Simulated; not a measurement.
Planning a GW calculation on GaSe (GaSe-type monolayer).

The cell holds 4 atoms: 2 Ga and 2 Se. Cell: a = 3.817 Å, b = 3.817 Å, c = 32.800 Å, α = 90.0°, β = 90.0°, γ = 120.0°. Vacuum lies along c.

```
Ga Se
1.0
     3.81697    0.00000    0.00000
    -1.90848    3.30559    0.00000
     0.00000    0.00000   32.80000
Ga Se
2 2
Direct
  0.33333 0.66667 0.53763
  0.33333 0.66667 0.46237
  0.66667 0.33333 0.57333
  0.66667 0.33333 0.42667
```

The structure was relaxed with PBE. The runs that relaxed it are not among those shown. PAW set soft_1, made with PBE.

Runs so far (start PBE, default PAW files, 6×6×1 mesh). Times are wall times on 1 × NVIDIA H100 80GB HBM3 (shared by 6 runs) with 3 threads of AMD EPYC 7R13 (Zen 3), shared host. The host was busy with other work, so they are no guide to cost.

| bands summed | cutoff (eV) | gap on the mesh (eV) | time |
| --- | --- | --- | --- |
| 207 | 33 | 3.168 | 26 s |
| 532 | 66 | 3.215 | 38 s |
| 1113 | 110 | 3.203 | 60 s |

Q: What should the next rung give, with 2020 bands and screening to 165 eV, and where is the limit?

The error falls about as one over the bands when the cutoff rises with them. A line through the two highest rungs given predicts 3.199 eV; the run gave 3.181 eV, a miss of 0.017 eV, so the law fails here: the steps don't follow it yet. The two highest rungs put the limit near 3.154 eV, the pair below near 3.193 eV; neither can be trusted until a further rung is run.

Gaps are over the mesh's points; an edge off the mesh would be missed. Limits: not at the basis limit; coarse mesh for a sheet; no spin-orbit coupling.

[Paths, hosts, dates, memory and timing lines, banners, echoed tables and standing remarks are left out of the program output.]

[Logs are printed without paths, hosts, clocks, repeated set-up lines and the standing remarks that a program may print on its own settings, such as how far it seeks lower states.]

[Runs of the session that timed out or met a known fault of the program may be left out.]

[Cells called generated may have been cut or substituted from an entry of the Crystallography Open Database or the Materials Project.]

[Hosts, paths, dates, database ids (printed as entryN), source tags and the programs' standing remarks are cut or masked in the printed files.]
